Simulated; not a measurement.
## Ti (model cell, started as body-centred cubic), mode at q = (0, 0, -0.5) of 163.8i cm⁻¹, pattern of space group no. 63: energy from the parent against largest atomic shift, fitted and tested on a withheld row

System: Ti (model cell, started as body-centred cubic), mode at q = (0, 0, -0.5) of 163.8i cm⁻¹, pattern of space group no. 63, 2 Ti in the cell. Cell as run: a = 2.779, b = 2.779, c = 4.538 Å, angles 90.0, 90.0, 109.5°, 2 atoms. From the study “Ti (model cell, started as body-centred cubic): a soft mode frozen in”.

Method: DFT PBEsol, scalar-relativistic, plane waves, PAW; PAW set soft_1. Settings shared by all rows: cutoff 420 eV, Methfessel-Paxton occupations, smearing width 0.2 eV. Each path keeps the symmetry of its pattern, so a lower phase may lie along a pattern not tried. The starting cell was built on a prototype and not taken from a measurement, so the phase need not exist.

Computed values, one withheld:

| largest atomic shift (Å) | energy from the parent (meV/atom) |
| --- | --- |
| 0 | 0.00 |
| 0.04 | -3.55 |
| 0.08 | -12.82 |
| 0.14 | ? |
| 0.22 | -46.90 |
| 0.32 | -34.56 |
| 0.45 | 46.55 |

**Question.** Fit the rows given and predict the energy from the parent at largest atomic shift = 0.14 Å.

**Law.** Measured from the parent, where it is zero, the energy is expanded in even powers of the amplitude, as for a mode whose two signs are alike. In symbols, E = c2 u² + c4 u⁴ + c6 u⁶, with energy from the parent in meV/atom.

**Fit.** Least squares on 5 rows gives c2 = -1770.45, c4 = 18249.1 and c6 = -41340.4.

```csv
largest atomic shift (Å),computed,fit,computed − fit
0.04,-3.55,-2.786,-0.764
0.08,-12.82,-10.594,-2.226
0.22,-46.90,-47.627,0.727
0.32,-34.56,-34.327,-0.233
0.45,46.55,46.530,0.020
```

The quadratic term is negative, so the parent is unstable along this mode; the fit's minimum lies at u = 0.248 Å, 49.5 meV/atom down.

**Prediction.** At largest atomic shift = 0.14 Å the law predicts -28.002 meV/atom. The computed value is -30.42 meV/atom, 2.418 below the prediction (8.6 % of it). The row lies between fitted rows, so this is an interpolation. The miss is 2.2 times the rms residual of the fit, 1.106.

Wall times in the study that this comes from, which may hold more runs than are used here (PBEsol, Ti, cutoff 420 eV), all on 4 threads of Arm Neoverse V1, shared host:

| run | atoms | k-mesh | q-mesh | runs | wall time |
| --- | --- | --- | --- | --- | --- |
| SCF | 1 | 8×8×8 | – | 1 | 0.83 s |
| cell relaxation | 1 | 18×18×18 | – | 1 | 3.4 s |
| cell relaxation | 1 | 20×20×20 | – | 1 | 3.2 s |
| DFPT phonons | 1 | 20×20×20 | 4×4×4 | 1 | 2.3 min |
| SCF | 2 | 16×16×10 | – | 7 | 3.2 to 3.8 s each |

[Logs are printed without paths, hosts, clocks, repeated set-up lines and the standing remarks that a program may print on its own settings, such as how far it seeks lower states.]

[Hosts, paths, dates, database ids (printed as entryN), source tags and the programs' standing remarks are cut or masked in the printed files.]
